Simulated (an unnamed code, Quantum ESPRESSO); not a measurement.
# CuSb (Pm-3m): what goes wrong in a phonon run, part 2 of 2

Wanted: the program's answer to mistakes in the inputs for CuSb (Pm-3m).

Quantum ESPRESSO 7.5; DFT PBE, scalar-relativistic, plane waves, GBRV ultrasoft pseudopotentials.

So far. Step 3 (Zone-centre response): The acoustic modes at Γ come out as far as 4.5 cm⁻¹ from zero, where they should vanish, a small numerical error.

The structure was built from a prototype and need not be the compound's stable phase.

## 6. Zone-centre response: a smearing far too narrow for the mesh

The response is run on the faulty ground state of the step before.

It starts from a fresh copy of the ground state of step 5.

Contents of ph.in:

```
phonons
 &inputph
    prefix='x',
    outdir='./tmp',
    fildyn='b.dyn',
    tr2_ph=1.0d-18,
    alpha_mix(1)=0.4,
    nmix_ph=8,
    niter_ph=50,
 /
0.000000000000 0.000000000000 0.000000000000
```

Started as:

```
> OMP_NUM_THREADS=1 mpirun -n 4 ph.x -nk 4 -in ph.in > ph.out
```

The log of the run:

```text
[banners, grids, parts of the stress and lines that vanish by symmetry left out]
[banner, memory and clock lines left out]
Program PHONON v.7.5

     ./tmp/x.save/

     IMPORTANT: XC functional enforced from input :
     Exchange-correlation= PBE
                           (   1   4   3   4   0   0   0)
     Any further DFT definition will be discarded
     Please, verify this is what you really want

     G-vector sticks info

     Check: negative core charge=   -0.000005
     Reading collected, re-writing distributed wavefunctions in ./tmp/

     Number and degeneracy of irreps per q-point
       N         xq(1)         xq(2)         xq(3)   N irreps
       1   0.000000000   0.000000000   0.000000000       2
        3   3

     Calculation of q =    0.0000000   0.0000000   0.0000000

     phonons

     bravais-lattice index     =            1
     lattice parameter (alat)  =       6.3995  a.u.
     unit-cell volume          =     262.0859 (a.u.)^3
     number of atoms/cell      =            2
     number of atomic types    =            2
     kinetic-energy cut-off    =      45.0000  Ry
     charge density cut-off    =     270.0000  Ry
     convergence threshold     =      1.0E-18
     beta                      =       0.4000
     number of iterations used =            8
     Exchange-correlation= PBE
                           (   1   4   3   4   0   0   0)

     celldm(1)=    6.39953  celldm(2)=    0.00000  celldm(3)=    0.00000
     celldm(4)=    0.00000  celldm(5)=    0.00000  celldm(6)=    0.00000

     crystal axes: (cart. coord. in units of alat)
               a(1) = (  1.0000  0.0000  0.0000 )
               a(2) = (  0.0000  1.0000  0.0000 )
               a(3) = (  0.0000  0.0000  1.0000 )

     reciprocal axes: (cart. coord. in units 2 pi/alat)
               b(1) = (  1.0000  0.0000  0.0000 )
               b(2) = (  0.0000  1.0000  0.0000 )
               b(3) = (  0.0000  0.0000  1.0000 )

     Atoms inside the unit cell:

     Cartesian axes

     site n.  atom      mass           positions (alat units)
        1  Cu     63.5460   tau(    1) = (    0.00000    0.00000    0.00000  )
        2  Sb    121.7600   tau(    2) = (    0.50000    0.50000    0.50000  )

     Computing dynamical matrix for
                    q = (   0.0000000   0.0000000   0.0000000 )

     49 Sym.Ops. (with q -> -q+G )

     G cutoff =  280.0914  (  19597 G-vectors)     FFT grid: ( 36, 36, 36)
     G cutoff =  186.7276  (  10779 G-vectors)  smooth grid: ( 27, 27, 27)

     number of k points=    84  Marzari-Vanderbilt smearing, width (Ry)=  0.0005
                       cart. coord. in units 2pi/alat
        k(    1) = (   0.0000000   0.0000000   0.0000000), wk =   0.0011574
        k(    2) = (   0.0000000   0.0000000   0.0833333), wk =   0.0069444
        k(    3) = (   0.0000000   0.0000000   0.1666667), wk =   0.0069444
        [... further k-points left out ...]

     PseudoPot. # 1 for Cu read from file:
     ./pseudo/Cu.upf
     Pseudo is Ultrasoft + core correction, Zval = 19.0
     Using radial grid of  867 points,  6 beta functions with:
                l(1) =   0
                l(2) =   0
                l(3) =   1
                l(4) =   1
                l(5) =   2
                l(6) =   2
     Q(r) pseudized with  8 coefficients,  rinner =    1.150   1.150   1.150
                                                       1.150   1.150

     PseudoPot. # 2 for Sb read from file:
     ./pseudo/Sb.upf
     Pseudo is Ultrasoft + core correction, Zval = 15.0
     Using radial grid of  891 points,  6 beta functions with:
                l(1) =   0
                l(2) =   0
                l(3) =   1
                l(4) =   1
                l(5) =   2
                l(6) =   2
     Q(r) pseudized with  8 coefficients,  rinner =    1.350   1.350   1.350
                                                       1.350   1.350

     Mode symmetry, O_h (m-3m)  point group:

     Atomic displacements:
     There are    2 irreducible representations

     Representation     1      3 modes -  To be done

     Representation     2      3 modes -  To be done

     Alpha used in Ewald sum =   2.5000

     Representation #   1 modes #   1   2   3

     Self-consistent Calculation
      iter #   1   av.it.:   9.0
      thresh= 1.000E-02 alpha_mix =  0.400 |ddv_scf|^2 =  5.593E-06
      iter #   2   av.it.:  14.9
      thresh= 2.365E-04 alpha_mix =  0.400 |ddv_scf|^2 =  2.747E-07
      iter #   3   av.it.:  15.3
      thresh= 5.241E-05 alpha_mix =  0.400 |ddv_scf|^2 =  1.048E-08
      iter #   4   av.it.:  16.7
      thresh= 1.024E-05 alpha_mix =  0.400 |ddv_scf|^2 =  2.610E-10
      iter #   5   av.it.:  16.8
      thresh= 1.616E-06 alpha_mix =  0.400 |ddv_scf|^2 =  5.299E-12
      iter #   6   av.it.:  16.1
      thresh= 2.302E-07 alpha_mix =  0.400 |ddv_scf|^2 =  1.104E-12
      iter #   7   av.it.:  16.4
      thresh= 1.051E-07 alpha_mix =  0.400 |ddv_scf|^2 =  2.310E-15
      iter #   8   av.it.:  17.2
      thresh= 4.807E-09 alpha_mix =  0.400 |ddv_scf|^2 =  1.685E-16
      iter #   9   av.it.:  17.1
      thresh= 1.298E-09 alpha_mix =  0.400 |ddv_scf|^2 =  4.030E-18
      iter #  10   av.it.:  17.9
      thresh= 2.007E-10 alpha_mix =  0.400 |ddv_scf|^2 =  6.548E-20

     End of self-consistent calculation

     Convergence has been achieved

     Representation #   2 modes #   4   5   6

     Self-consistent Calculation
      iter #   1   av.it.:  10.7
      thresh= 1.000E-02 alpha_mix =  0.400 |ddv_scf|^2 =  1.614E-05
      iter #   2   av.it.:  15.3
      thresh= 4.017E-04 alpha_mix =  0.400 |ddv_scf|^2 =  2.071E-06
      iter #   3   av.it.:  15.8
      thresh= 1.439E-04 alpha_mix =  0.400 |ddv_scf|^2 =  8.145E-08
      iter #   4   av.it.:  17.1
      thresh= 2.854E-05 alpha_mix =  0.400 |ddv_scf|^2 =  9.952E-10
      iter #   5   av.it.:  17.2
      thresh= 3.155E-06 alpha_mix =  0.400 |ddv_scf|^2 =  2.306E-11
      iter #   6   av.it.:  16.3
      thresh= 4.802E-07 alpha_mix =  0.400 |ddv_scf|^2 =  4.600E-12
      iter #   7   av.it.:  17.1
      thresh= 2.145E-07 alpha_mix =  0.400 |ddv_scf|^2 =  5.798E-14
      iter #   8   av.it.:  17.8
      thresh= 2.408E-08 alpha_mix =  0.400 |ddv_scf|^2 =  2.231E-16
      iter #   9   av.it.:  16.9
      thresh= 1.494E-09 alpha_mix =  0.400 |ddv_scf|^2 =  6.219E-17
      iter #  10   av.it.:  16.6
      thresh= 7.886E-10 alpha_mix =  0.400 |ddv_scf|^2 =  2.154E-19

     End of self-consistent calculation

     Convergence has been achieved

     Number of q in the star =    1
     List of q in the star:
          1   0.000000000   0.000000000   0.000000000

     Diagonalizing the dynamical matrix

     q = (    0.000000000   0.000000000   0.000000000 )

 **************************************************************************
     freq (    1) =       0.184841 [THz] =       6.165629 [cm-1]
     freq (    2) =       0.184841 [THz] =       6.165629 [cm-1]
     freq (    3) =       0.184841 [THz] =       6.165629 [cm-1]
     freq (    4) =       1.843586 [THz] =      61.495402 [cm-1]
     freq (    5) =       1.843586 [THz] =      61.495402 [cm-1]
     freq (    6) =       1.843586 [THz] =      61.495402 [cm-1]
 **************************************************************************

     Mode symmetry, O_h (m-3m)  point group:

     freq (   1-   3) =          6.2  [cm-1]   --> T_1u G_15  G_4- I
     freq (   4-   6) =         61.5  [cm-1]   --> T_1u G_15  G_4- I
```

Hardware: 4 MPI ranks of Intel Xeon 6975P-C (Granite Rapids), shared host.

The program raised no error, yet the settings are not those of a careful run.

The fault: a smearing far too narrow for the mesh; the modes run from 6 to 62 cm⁻¹, where the sound run has 4 to 61 cm⁻¹.

With so few points the Fermi surface is sampled by chance; width and mesh have to be chosen together.

## 7. Results

```
A potential file that isn't there (pw.x)      : refused: Error in routine readpp (1): file ./pseudo/Cu.UPF not found
A smearing far too narrow for the mesh (pw.x) : ran to the end; the pressure is -0.324 GPa against -0.1850 GPa in the sound run
A smearing far too narrow for the mesh (ph.x) : ran to the end; the modes run from 6 to 62 cm⁻¹, where the sound run has 4 to 61 cm⁻¹
```

**Reading.** An error message ends the chain for a potential file that isn't there. It runs on without an error for a smearing far too narrow for the mesh; there the results, not the exit status, have to be read.

[Host names and launcher messages were left out of these logs when they were recorded.]

[Logs are printed without paths, hosts, clocks, repeated set-up lines and the standing remarks that a program may print on its own settings, such as how far it seeks lower states.]

[Hosts, paths, dates, database ids (printed as entryN), source tags and the programs' standing remarks are cut or masked in the printed files.]
